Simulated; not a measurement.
Records of electronic-structure calculations.

```cif
data_pd
_symmetry_space_group_name_H-M 'P 1'
_symmetry_Int_Tables_number 1
_cell_length_a 12.3720
_cell_length_b 13.2340
_cell_length_c 6.6431
_cell_angle_alpha 90.000
_cell_angle_beta 90.000
_cell_angle_gamma 90.000
_cell_volume 1087.68
loop_
_atom_site_label
_atom_site_type_symbol
_atom_site_fract_x
_atom_site_fract_y
_atom_site_fract_z
_atom_site_occupancy
Pd1 Pd 0.38835 0.31924 0.00016 1
Pd2 Pd 0.50000 0.50000 0.00000 1
Pd3 Pd 0.61165 0.31924 0.00016 1
Pd4 Pd 0.72318 0.50000 0.00000 1
Pd5 Pd 0.28654 0.61527 0.33055 1
Pd6 Pd 0.38382 0.43731 0.33231 1
Pd7 Pd 0.50000 0.62534 0.33214 1
Pd8 Pd 0.50000 0.26953 0.33082 1
Pd9 Pd 0.61618 0.43731 0.33231 1
Pd10 Pd 0.71346 0.61527 0.33055 1
Pd11 Pd 0.28654 0.38473 0.66945 1
Pd12 Pd 0.38382 0.56269 0.66769 1
Pd13 Pd 0.50000 0.37466 0.66786 1
Pd14 Pd 0.50000 0.73047 0.66918 1
Pd15 Pd 0.61618 0.56269 0.66769 1
Pd16 Pd 0.71346 0.38473 0.66945 1
Pd17 Pd 0.27682 0.50000 0.00000 1
Pd18 Pd 0.38835 0.68076 0.99984 1
Pd19 Pd 0.61165 0.68076 0.99984 1
_calc_subject 'Pd wire along [111], 19 atoms a period: bands along the axis'
_calc_method 'DFT PBE, plane waves, PAW; relaxation of a wire's period; PAW set soft_1 (and 1 further level or step)'
_calc_program 'unnamed code'
_calc_settings_of_one_run 'cutoff 420 eV, 1×1×12 k-mesh, Fermi-Dirac occupations, smearing width 0.05 eV, PAW set soft 1'
_calc_cost '2 runs, 9.8 min in all on 4 threads of Arm Neoverse V1, shared host (the runs of this entry)'
_calc_notes 'Values taken over the cell’s volume include its vacuum.'
_calc_cell_length_pbe '6.643 Å'
_calc_ballistic_conductance_by_band_crossings_a_lower_bound_pbe '11 G₀'
```

```cif
data_fe
_symmetry_space_group_name_H-M 'P 1'
_symmetry_Int_Tables_number 1
_cell_length_a 8.8010
_cell_length_b 10.2660
_cell_length_c 2.4294
_cell_angle_alpha 90.000
_cell_angle_beta 90.000
_cell_angle_gamma 90.000
_cell_volume 219.50
loop_
_atom_site_label
_atom_site_type_symbol
_atom_site_fract_x
_atom_site_fract_y
_atom_site_fract_z
_atom_site_occupancy
Fe1 Fe 0.37461 0.46689 0.95723 1
Fe2 Fe 0.43786 0.67310 0.33385 1
Fe3 Fe 0.56214 0.32690 0.33282 1
Fe4 Fe 0.62539 0.53311 0.70944 1
_calc_subject 'The perfect Fe wire along [111], 4 atoms a period'
_calc_method 'DFT PBE, plane waves, PAW; relaxation of a wire's period; PAW set soft_1 (and 1 further level or step)'
_calc_program 'unnamed code'
_calc_settings_of_one_run 'cutoff 420 eV, 1×1×33 k-mesh, Fermi-Dirac occupations, smearing width 0.05 eV, collinear spin, PAW set soft 1, starting moments 2.4 2.4 2.4 2.4 μB'
_calc_cost '2 runs, 2.1 min in all on 4 threads of Arm Neoverse V1, shared host (the runs of this entry)'
_calc_notes 'The run is spin-polarised, with a total moment of 11.92 μB a cell (absolute 12.19). Values taken over the cell’s volume include its vacuum. No search over magnetic orders was made; another may lie lower.'
_calc_cell_length_pbe '2.429 Å'
_calc_absolute_moment_pbe '12.2 μB'
_calc_ballistic_conductance_by_band_crossings_a_lower_bound_pbe '5 G₀'
```

[Logs are printed without paths, hosts, clocks, repeated set-up lines and the standing remarks that a program may print on its own settings, such as how far it seeks lower states.]

[Hosts, paths, dates, database ids (printed as entryN), source tags and the programs' standing remarks are cut or masked in the printed files.]
